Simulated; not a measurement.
# Deformation potentials of TiO2 (Anatase) by GW, part 2 of 3

Does the cheap functional get the change of gap under strain right for TiO2 (Anatase)?

A semilocal functional, HSE06 and G0W0, plane waves, PAW. Known limits of the many-body steps: not at the basis limit.

So far. Step 4 (Unstrained: HSE06): The gap stands +1.49 eV against PBE. Step 5 (Hydrostatic +4.0 %: PBE): The gap is indirect, with the least direct gap 0.19 eV higher.

## Step 6: Hydrostatic +4.0 %: G0W0

This step: G0W0 on PBE, plane waves, PAW.

Input file input.yaml:

```yaml
crystal:
  lattice:
    - [-1.967784, 1.967784, 4.947592]
    - [1.967784, -1.967784, 4.947592]
    - [1.967784, 1.967784, -4.947592]
  atoms:
    - { symbol: Ti, position: [0.0, 0.0, 0.0] }
    - { symbol: Ti, position: [0.75, 0.25, 0.5] }
    - { symbol: O, position: [0.2037256247, 0.2037256247, 0.0] }
    - { symbol: O, position: [0.9537256247, 0.4537256247, 0.5] }
    - { symbol: O, position: [0.5462743753, 0.0462743753, 0.5] }
    - { symbol: O, position: [0.7962743753, 0.7962743753, 0.0] }
kpoints:
  mp_grid: { grid: [6, 6, 6] }
hamiltonian:
  xc: pbe
scf:
  occupations: { method: fixed }
gw:
  n_empty_bands: 256
  ecut_chi: 140
  qp_bands: [v2, c2]
  qp_kpoints: band_edges
  screening: { model: contour_deformation }
```

Launch:

```
$ dft run input.yaml --threads 3 --pin off --max-ram 92160MiB --backend cuda --events-out ev --progress --plain --runs-dir out --devices 1 --max-vram 13GiB  # rebuilt from the run's record
```

Numbers of over 12 decimals in the logs are rounded to 6 here.

What it wrote:

```text
GPUs: using 1 of 1 available (devices: 1).
[...]
GPU FFT provider: cuFFT
GPU libraries: cuBLAS 13.8.2, cuFFT 12.4.0, cuSOLVER 12.3.4
Crystal: 6 atoms, lattice volume = 76.632 Å³
Basis set: ecut = 420 eV, 1517 PW (Γ)
Bands: 30, of which v1, the nominal top of the filled ones, is band 24 counted from 1 (23 counted from 0)
Symmetry: 16 space group operations
[...]
k-points: 30 of 216
[...]
1    26      8.5290   -14.1834    -6.6277   -21.8888  0.6852     9.6412     9.6068  root
[...]
29    23      5.7553   -25.6416     4.4976   -20.9338  0.6924     5.5440     5.5450  root
    29    24      5.7553   -25.6416     4.4976   -20.9338  0.6924     5.5440     5.5450  root
    29    25      8.0609   -13.1013    -7.1651   -21.4072  0.6952     9.2383     9.2017  root
    29    26      8.0609   -13.1013    -7.1651   -21.4072  0.6952     9.2383     9.2017  root
[key lines of the parts left out:]
SCF converged after 7 iterations
Free energy (F): -7277.173493 eV
Fermi energy:    5.755314 eV
```

Elapsed: 93 s, on 1 × NVIDIA H100 80GB HBM3 (shared by 6 runs) with 3 threads of AMD EPYC 7R13 (Zen 3), shared host; peak memory 1.8 GiB.

This step gave:

```
bands summed                                 : 280
RPA ε∞ on this mesh (eigenvalues)            : 6.424, 6.668, 6.668
plane waves in the screening matrix          : 293
G0W0 gap on the mesh                         : 3.332 eV
k of the valence top                         : -0.5, -0.5, -0.5
k of the conduction bottom                   : 0, 0, 0
starting gap on the mesh                     : 2.019 eV
least direct G0W0 gap on the computed points : 3.534 eV
```

The gap on the mesh goes from 2.02 eV to 3.33 eV, a correction of +1.31 eV. Between the two edge states, bare exchange in place of the xc potential would open the gap by 12.58 eV, and correlation takes back 11.27 eV. The start differs from the 2.00 eV found before because this mesh misses an edge.

## Step 7: Hydrostatic +4.0 %: HSE06

This step: DFT, HSE06, plane waves, PAW.

Edit input.yaml of step 6 so:

```diff
@@ -14,11 +14,25 @@
   mp_grid: { grid: [6, 6, 6] }
+  band_path:
+    path:
+      - [0.0, 0.0, 0.0]
+      - [0.0, 0.0, 0.5]
+      - [0.25, 0.25, 0.25]
+      - [0.0, 0.5, 0.0]
+      - [0.5, 0.5, -0.5]
+      - [0.28954641, 0.71045359, -0.28954641]
+      - [-0.28954641, 0.28954641, 0.28954641]
+      - [-0.07909283, 0.07909283, 0.5]
+      - [0.0, 0.0, 0.45]
+      - [0.25, 0.25, -0.25]
+    npoints: 1
 hamiltonian:
-  xc: pbe
+  xc: hse06
 scf:
   occupations: { method: fixed }
-gw:
-  n_empty_bands: 256
-  ecut_chi: 140
-  qp_bands: [v2, c2]
-  qp_kpoints: band_edges
-  screening: { model: contour_deformation }
+  n_extra_bands: 6
+output:
+  eigenvalues: true
+  write_density: true
+  write_potential: true
+  elf: true
+  volumetric_format: npy
```

What it wrote:

```text
[...]
GPUs: using 1 of 1 available (devices: 1).
[...]
GPU FFT provider: cuFFT
GPU libraries: cuBLAS 13.8.2, cuFFT 12.4.0, cuSOLVER 12.3.4
Crystal: 6 atoms, lattice volume = 76.632 Å³
Basis set: ecut = 420 eV, 1517 PW (Γ)
Bands: 30, of which v1, the nominal top of the filled ones, is band 24 counted from 1 (23 counted from 0)
Symmetry: 16 space group operations
[...]
k-points: 30 of 216
[...]
E sigma→0 (E₀):  -7275.370545 eV
Fermi energy:    4.791434 eV
[...]
--- Band table (eV; the first three rows and the last of 30) ---
  k-point 0: bands = [... 20 lower, 4.1045, 4.1045, 4.5149, 4.5149, 8.2377, 8.9343, 10.1145, 10.1145, ... 2 higher]
  k-point 1: bands = [... 20 lower, 3.5781, 3.6949, 4.1898, 4.6618, 9.0258, 9.0345, 9.2867, 9.7596, ... 2 higher]
  k-point 2: bands = [... 20 lower, 2.7471, 4.0235, 4.2023, 4.7457, 9.0788, 9.2427, 9.4711, 9.7981, ... 2 higher]
  k-point 29: bands = [... 20 lower, 3.6312, 3.6312, 4.7914, 4.7914, 8.5757, 8.5757, 9.8325, 9.8325, ... 2 higher]
[key lines of the parts left out:]
Free energy (F): -7275.370545 eV
```

It took 39 s on 1 × NVIDIA H100 80GB HBM3 (shared by 6 runs) with 3 threads; peak memory 1.8 GiB.

Numbers from this step:

```yaml
gap: 3.438 eV
valence_top_at: k = (0.000, 0.000, 0.450)
conduction_bottom_at: Γ
least_direct_gap: 3.640 eV
```

The gap stands +1.44 eV against PBE.

## Step 8: Hydrostatic +1.0 %: PBE

This step: DFT, PBE, plane waves, PAW.

The cell differs from the one that the last finished run ended in (a 5.677 → 5.513 Å, b 5.677 → 5.513 Å, c 5.677 → 5.513 Å).

Input file input.yaml:

```yaml
crystal:
  lattice:
    - [-1.911021, 1.911021, 4.804873]
    - [1.911021, -1.911021, 4.804873]
    - [1.911021, 1.911021, -4.804873]
  atoms:
    - { symbol: Ti, position: [0.0, 0.0, 0.0] }
    - { symbol: Ti, position: [0.75, 0.25, 0.5] }
    - { symbol: O, position: [0.2075724692, 0.2075724692, 0.0] }
    - { symbol: O, position: [0.9575724692, 0.4575724692, 0.5] }
    - { symbol: O, position: [0.5424275308, 0.0424275308, 0.5] }
    - { symbol: O, position: [0.7924275308, 0.7924275308, 0.0] }
kpoints:
  mp_grid: { grid: [8, 8, 8] }
  band_path:
    path:
      - [0.0, 0.0, 0.0]
      - [0.0, 0.0, 0.5]
      - [0.25, 0.25, 0.25]
      - [0.0, 0.5, 0.0]
      - [0.5, 0.5, -0.5]
      - [0.28954641, 0.71045359, -0.28954641]
      - [-0.28954641, 0.28954641, 0.28954641]
      - [-0.07909283, 0.07909283, 0.5]
      - [0.0, 0.0, 0.45]
      - [0.25, 0.25, -0.25]
    npoints: 1
hamiltonian:
  xc: pbe
scf:
  occupations: { method: fermi_dirac, width: 0.02 }
  n_extra_bands: 6
output:
  eigenvalues: true
```

What it wrote:

```text
[...]
GPUs: using 1 of 1 available (devices: 1).
[...]
GPU FFT provider: cuFFT
GPU libraries: cuBLAS 13.8.2, cuFFT 12.4.0, cuSOLVER 12.3.4
Crystal: 6 atoms, lattice volume = 70.190 Å³
Basis set: ecut = 420 eV, 1365 PW (Γ), FFT grids on a1+a3, a2+a3, a3
Bands: 30, of which v1, the nominal top of the filled ones, is band 24 counted from 1 (23 counted from 0)
Symmetry: 16 space group operations
[...]
--- Band table (eV; the first three rows and the last of 59) ---
  k-point 0: bands = [... 20 lower, 6.1745, 6.1828, 6.5020, 6.5020, 9.0104, 9.7087, 10.8148, 10.8148, ... 2 higher]
  k-point 1: bands = [... 20 lower, 5.8480, 5.8702, 6.2444, 6.6531, 9.5932, 9.7864, 10.2741, 10.5915, ... 2 higher]
  k-point 2: bands = [... 20 lower, 5.1331, 6.0008, 6.3538, 6.7088, 9.8291, 9.9707, 10.3307, 10.5536, ... 2 higher]
  k-point 58: bands = [... 20 lower, 5.7011, 5.7011, 6.8184, 6.8184, 9.3480, 9.3480, 10.5861, 10.5861, ... 2 higher]
[key lines of the parts left out:]
SCF converged after 6 iterations
Free energy (F): -7277.495905 eV
Fermi energy:    7.977521 eV
```

The job ended after 4.3 s (1 × NVIDIA H100 80GB HBM3 (shared by 6 runs) with 3 threads; peak memory 0.92 GiB; 4.5 s of CPU time).

Numbers from this step:

```
gap                  : 2.071 eV
valence top at       : k = (0.000, 0.000, 0.450)
conduction bottom at : Γ
least direct gap     : 2.395 eV
```

The gap is indirect, with the least direct gap 0.32 eV higher.

## Step 9: Hydrostatic +1.0 %: G0W0

This step: G0W0 on PBE, plane waves, PAW.

input.yaml, the sections that differ from step 8:

```yaml
kpoints:
  mp_grid: { grid: [6, 6, 6] }
scf:
  occupations: { method: fixed }
gw:
  n_empty_bands: 256
  ecut_chi: 140
  qp_bands: [v2, c2]
  qp_kpoints: band_edges
  screening: { model: contour_deformation }
# crystal, hamiltonian: as in step 8
# output: removed
```

What it wrote:

```text
GPUs: using 1 of 1 available (devices: 1).
[...]
GPU FFT provider: cuFFT
GPU libraries: cuBLAS 13.8.2, cuFFT 12.4.0, cuSOLVER 12.3.4
Crystal: 6 atoms, lattice volume = 70.190 Å³
Basis set: ecut = 420 eV, 1365 PW (Γ)
Bands: 30, of which v1, the nominal top of the filled ones, is band 24 counted from 1 (23 counted from 0)
Symmetry: 16 space group operations
[...]
k-points: 30 of 216
[...]
1    26      9.9067   -14.2852    -6.5052   -21.9223  0.7042    11.0705    11.0386  root
[...]
29    23      6.8183   -25.9979     4.4933   -21.2400  0.7083     6.5523     6.5537  root
    29    24      6.8183   -25.9979     4.4933   -21.2400  0.7083     6.5523     6.5537  root
    29    25      9.3479   -13.2104    -7.0051   -21.4119  0.7148    10.5777    10.5443  root
    29    26      9.3479   -13.2104    -7.0051   -21.4119  0.7148    10.5777    10.5443  root
[key lines of the parts left out:]
SCF converged after 6 iterations
Free energy (F): -7277.496002 eV
Fermi energy:    6.891977 eV
```

The job ended after 48 s (1 × NVIDIA H100 80GB HBM3 (shared by 6 runs) with 3 threads; peak memory 1.7 GiB).

Numbers from this step:

| Property | Result |
| --- | --- |
| bands summed | 280 |
| RPA ε∞ on this mesh (eigenvalues) | 6.116, 6.620, 6.620 |
| plane waves in the screening matrix | 269 |
| G0W0 gap on the mesh | 3.530 eV |
| k of the valence top | 0, 0, -0.5 |
| k of the conduction bottom | 0, 0, 0 |
| starting gap on the mesh | 2.118 eV |
| least direct G0W0 gap on the computed points | 3.843 eV |

The gap on the mesh goes from 2.12 eV to 3.53 eV, a correction of +1.41 eV. Between the two edge states, bare exchange in place of the xc potential would open the gap by 12.60 eV, and correlation takes back 11.19 eV. The start differs from the 2.07 eV found before because this mesh misses an edge.

## Step 10: Hydrostatic +1.0 %: HSE06

This step: DFT, HSE06, plane waves, PAW.

Edit input.yaml of step 9 so:

```diff
@@ -14,11 +14,21 @@
   mp_grid: { grid: [6, 6, 6] }
+  band_path:
+    path:
+      - [0.0, 0.0, 0.0]
+      - [0.0, 0.0, 0.5]
+      - [0.25, 0.25, 0.25]
+      - [0.0, 0.5, 0.0]
+      - [0.5, 0.5, -0.5]
+      - [0.28954641, 0.71045359, -0.28954641]
+      - [-0.28954641, 0.28954641, 0.28954641]
+      - [-0.07909283, 0.07909283, 0.5]
+      - [0.0, 0.0, 0.45]
+      - [0.25, 0.25, -0.25]
+    npoints: 1
 hamiltonian:
-  xc: pbe
+  xc: hse06
 scf:
   occupations: { method: fixed }
-gw:
-  n_empty_bands: 256
-  ecut_chi: 140
-  qp_bands: [v2, c2]
-  qp_kpoints: band_edges
-  screening: { model: contour_deformation }
+  n_extra_bands: 6
+output:
+  eigenvalues: true
```

What it wrote:

```text
[...]
GPUs: using 1 of 1 available (devices: 1).
[...]
GPU FFT provider: cuFFT
GPU libraries: cuBLAS 13.8.2, cuFFT 12.4.0, cuSOLVER 12.3.4
Crystal: 6 atoms, lattice volume = 70.190 Å³
Basis set: ecut = 420 eV, 1365 PW (Γ), FFT grids on a1+a3, a2+a3, a3
Bands: 30, of which v1, the nominal top of the filled ones, is band 24 counted from 1 (23 counted from 0)
Symmetry: 16 space group operations
[...]
k-points: 30 of 216
[...]
Fermi energy:    5.894414 eV
[...]
--- Band table (eV; the first three rows and the last of 30) ---
  k-point 0: bands = [... 20 lower, 5.1427, 5.1427, 5.4841, 5.4841, 9.4940, 10.3125, 11.4938, 11.4938, ... 2 higher]
  k-point 1: bands = [... 20 lower, 4.4852, 4.7260, 5.2378, 5.6845, 10.4202, 10.4437, 10.6580, 11.1677, ... 2 higher]
  k-point 2: bands = [... 20 lower, 3.7095, 4.9593, 5.3130, 5.8410, 10.5178, 10.7211, 10.9652, 11.3050, ... 2 higher]
  k-point 29: bands = [... 20 lower, 4.5713, 4.5713, 5.8262, 5.8262, 9.8890, 9.8890, 11.3243, 11.3243, ... 2 higher]
[key lines of the parts left out:]
Free energy (F): -7275.942974 eV
```

It took 34 s on 1 × NVIDIA H100 80GB HBM3 (shared by 6 runs) with 3 threads; peak memory 1.8 GiB.

Numbers from this step:

```yaml
gap: 3.547 eV
valence_top_at: k = (0.000, 0.000, 0.450)
conduction_bottom_at: Γ
least_direct_gap: 3.893 eV
```

The gap stands +1.48 eV against PBE.

## Step 11: Uniaxial along z -1.5 %: PBE

This step: DFT, PBE, plane waves, PAW.

The cell differs from the one that the last finished run ended in (a 5.513 → 5.396 Å, b 5.513 → 5.396 Å, c 5.513 → 5.396 Å, α 139.4 → 138.9°, β 139.4 → 138.9°, γ 58.7 → 59.5°).

Input file input.yaml:

```yaml
crystal:
  lattice:
    - [-1.8921, 1.8921, 4.6859405]
    - [1.8921, -1.8921, 4.6859405]
    - [1.8921, 1.8921, -4.6859405]
  atoms:
    - { symbol: Ti, position: [0.0, 0.0, 0.0] }
    - { symbol: Ti, position: [0.75, 0.25, 0.5] }
    - { symbol: O, position: [0.2107238744, 0.2107238744, 0.0] }
    - { symbol: O, position: [0.9607238744, 0.4607238744, 0.5] }
    - { symbol: O, position: [0.5392761256, 0.0392761256, 0.5] }
    - { symbol: O, position: [0.7892761256, 0.7892761256, 0.0] }
kpoints:
  mp_grid: { grid: [8, 8, 8] }
  band_path:
    path:
      - [0.0, 0.0, 0.0]
      - [0.0, 0.0, 0.5]
      - [0.25, 0.25, 0.25]
      - [0.0, 0.5, 0.0]
      - [0.5, 0.5, -0.5]
      - [0.28954641, 0.71045359, -0.28954641]
      - [-0.28954641, 0.28954641, 0.28954641]
      - [-0.07909283, 0.07909283, 0.5]
      - [0.0, 0.0, 0.45]
      - [0.25, 0.25, -0.25]
    npoints: 1
hamiltonian:
  xc: pbe
scf:
  occupations: { method: fermi_dirac, width: 0.02 }
  n_extra_bands: 6
output:
  eigenvalues: true
```

What it wrote:

```text
[...]
GPUs: using 1 of 1 available (devices: 1).
[...]
GPU FFT provider: cuFFT
GPU libraries: cuBLAS 13.8.2, cuFFT 12.4.0, cuSOLVER 12.3.4
Crystal: 6 atoms, lattice volume = 67.103 Å³
Basis set: ecut = 420 eV, 1299 PW (Γ), FFT grids on a1+a3, a2+a3, a3
Bands: 30, of which v1, the nominal top of the filled ones, is band 24 counted from 1 (23 counted from 0)
Symmetry: 16 space group operations
[...]
--- Band table (eV; the first three rows and the last of 59) ---
  k-point 0: bands = [... 20 lower, 6.8091, 6.8091, 7.0275, 7.0275, 9.6284, 10.4265, 11.4451, 11.4451, ... 2 higher]
  k-point 1: bands = [... 20 lower, 6.4564, 6.4849, 6.8276, 7.1992, 10.2594, 10.5097, 10.9243, 11.2644, ... 2 higher]
  k-point 2: bands = [... 20 lower, 5.6285, 6.6149, 6.8970, 7.2558, 10.5860, 10.6923, 11.0489, 11.3273, ... 2 higher]
  k-point 58: bands = [... 20 lower, 6.2450, 6.2450, 7.3829, 7.3829, 10.0128, 10.0128, 11.3309, 11.3309, ... 2 higher]
[key lines of the parts left out:]
SCF converged after 6 iterations
Free energy (F): -7277.431755 eV
Fermi energy:    8.602492 eV
```

The job ended after 6.5 s (1 × NVIDIA H100 80GB HBM3 (shared by 6 runs) with 3 threads; peak memory 0.93 GiB).

This step gave:

```yaml
gap: 2.052 eV
valence_top_at: k = (0.000, 0.000, 0.450)
conduction_bottom_at: Γ
least_direct_gap: 2.460 eV
```

The gap is indirect, with the least direct gap 0.41 eV higher.

## Step 12: Uniaxial along z -1.5 %: G0W0

This step: G0W0 on PBE, plane waves, PAW.

input.yaml, the sections that differ from step 11:

```yaml
kpoints:
  mp_grid: { grid: [6, 6, 6] }
scf:
  occupations: { method: fixed }
gw:
  n_empty_bands: 256
  ecut_chi: 140
  qp_bands: [v2, c2]
  qp_kpoints: band_edges
  screening: { model: contour_deformation }
# crystal, hamiltonian: as in step 11
# output: removed
```

What it wrote:

```text
GPUs: using 1 of 1 available (devices: 1).
[...]
GPU FFT provider: cuFFT
GPU libraries: cuBLAS 13.8.2, cuFFT 12.4.0, cuSOLVER 12.3.4
Crystal: 6 atoms, lattice volume = 67.103 Å³
Basis set: ecut = 420 eV, 1299 PW (Γ)
Bands: 30, of which v1, the nominal top of the filled ones, is band 24 counted from 1 (23 counted from 0)
Symmetry: 16 space group operations
[...]
k-points: 30 of 216
[...]
1    26     10.5967   -14.2988    -6.4485   -21.8992  0.7134    11.7788    11.7486  root
[...]
29    23      7.3830   -26.1998     4.4993   -21.4097  0.7160     7.0906     7.0922  root
    29    24      7.3830   -26.1998     4.4993   -21.4097  0.7160     7.0906     7.0922  root
    29    25     10.0127   -13.2394    -6.9333   -21.3892  0.7239    11.2609    11.2292  root
    29    26     10.0127   -13.2394    -6.9333   -21.3892  0.7239    11.2609    11.2292  root
[key lines of the parts left out:]
SCF converged after 6 iterations
Free energy (F): -7277.431514 eV
Fermi energy:    7.538319 eV
```

The job ended after 60 s (1 × NVIDIA H100 80GB HBM3 (shared by 6 runs) with 3 threads; peak memory 1.6 GiB).

Numbers from this step:

| Quantity | Value |
| --- | --- |
| bands summed | 280 |
| RPA ε∞ on this mesh (eigenvalues) | 5.998, 6.626, 6.626 |
| plane waves in the screening matrix | 269 |
| G0W0 gap on the mesh | 3.534 eV |
| k of the valence top | 0, 0, -0.5 |
| k of the conduction bottom | 0, 0, 0 |
| starting gap on the mesh | 2.090 eV |
| least direct G0W0 gap on the computed points | 3.950 eV |

The gap on the mesh goes from 2.09 eV to 3.53 eV, a correction of +1.44 eV. Between the two edge states, bare exchange in place of the xc potential would open the gap by 12.55 eV, and correlation takes back 11.10 eV. The start differs from the 2.05 eV found before because this mesh misses an edge.

## Step 13: Uniaxial along z -1.5 %: HSE06

This step: DFT, HSE06, plane waves, PAW.

Edit input.yaml of step 12 so:

```diff
@@ -14,11 +14,21 @@
   mp_grid: { grid: [6, 6, 6] }
+  band_path:
+    path:
+      - [0.0, 0.0, 0.0]
+      - [0.0, 0.0, 0.5]
+      - [0.25, 0.25, 0.25]
+      - [0.0, 0.5, 0.0]
+      - [0.5, 0.5, -0.5]
+      - [0.28954641, 0.71045359, -0.28954641]
+      - [-0.28954641, 0.28954641, 0.28954641]
+      - [-0.07909283, 0.07909283, 0.5]
+      - [0.0, 0.0, 0.45]
+      - [0.25, 0.25, -0.25]
+    npoints: 1
 hamiltonian:
-  xc: pbe
+  xc: hse06
 scf:
   occupations: { method: fixed }
-gw:
-  n_empty_bands: 256
-  ecut_chi: 140
-  qp_bands: [v2, c2]
-  qp_kpoints: band_edges
-  screening: { model: contour_deformation }
+  n_extra_bands: 6
+output:
+  eigenvalues: true
```

What it wrote:

```text
[...]
GPUs: using 1 of 1 available (devices: 1).
[...]
GPU FFT provider: cuFFT
GPU libraries: cuBLAS 13.8.2, cuFFT 12.4.0, cuSOLVER 12.3.4
Crystal: 6 atoms, lattice volume = 67.103 Å³
Basis set: ecut = 420 eV, 1299 PW (Γ), FFT grids on a1+a3, a2+a3, a3
Bands: 30, of which v1, the nominal top of the filled ones, is band 24 counted from 1 (23 counted from 0)
Symmetry: 16 space group operations
[...]
k-points: 30 of 216
[...]
Fermi energy:    6.534712 eV
[...]
--- Band table (eV; the first three rows and the last of 30) ---
  k-point 0: bands = [... 20 lower, 5.7670, 5.7670, 5.9947, 5.9947, 10.1181, 11.0478, 12.1258, 12.1258, ... 2 higher]
  k-point 1: bands = [... 20 lower, 5.0618, 5.3279, 5.8137, 6.2087, 11.1456, 11.1696, 11.3424, 11.8534, ... 2 higher]
  k-point 2: bands = [... 20 lower, 4.1698, 5.4298, 5.9360, 6.4288, 11.3338, 11.5174, 11.7512, 12.1381, ... 2 higher]
  k-point 29: bands = [... 20 lower, 5.0978, 5.0978, 6.3739, 6.3739, 10.5651, 10.5651, 12.0941, 12.0941, ... 2 higher]
[key lines of the parts left out:]
Free energy (F): -7275.990339 eV
```

Run time: 36 s. Hardware: 1 × NVIDIA H100 80GB HBM3 (shared by 6 runs) with 3 threads; peak memory 1.8 GiB.

This step gave:

| Quantity | Value |
| --- | --- |
| gap | 3.540 eV |
| valence top at | k = (0.000, 0.000, 0.450) |
| conduction bottom at | Γ |
| least direct gap | 3.982 eV |

The gap stands +1.49 eV against PBE.

[end of part 2 of 3]

[Paths, hosts, dates, memory and timing lines, banners, echoed tables and standing remarks are left out of the program output.]

[Logs are printed without paths, hosts, clocks, repeated set-up lines and the standing remarks that a program may print on its own settings, such as how far it seeks lower states.]

[Runs of the session that timed out or met a known fault of the program may be left out.]

[Cells called generated may have been cut or substituted from an entry of the Crystallography Open Database or the Materials Project.]

[Hosts, paths, dates, database ids (printed as entryN), source tags and the programs' standing remarks are cut or masked in the printed files.]
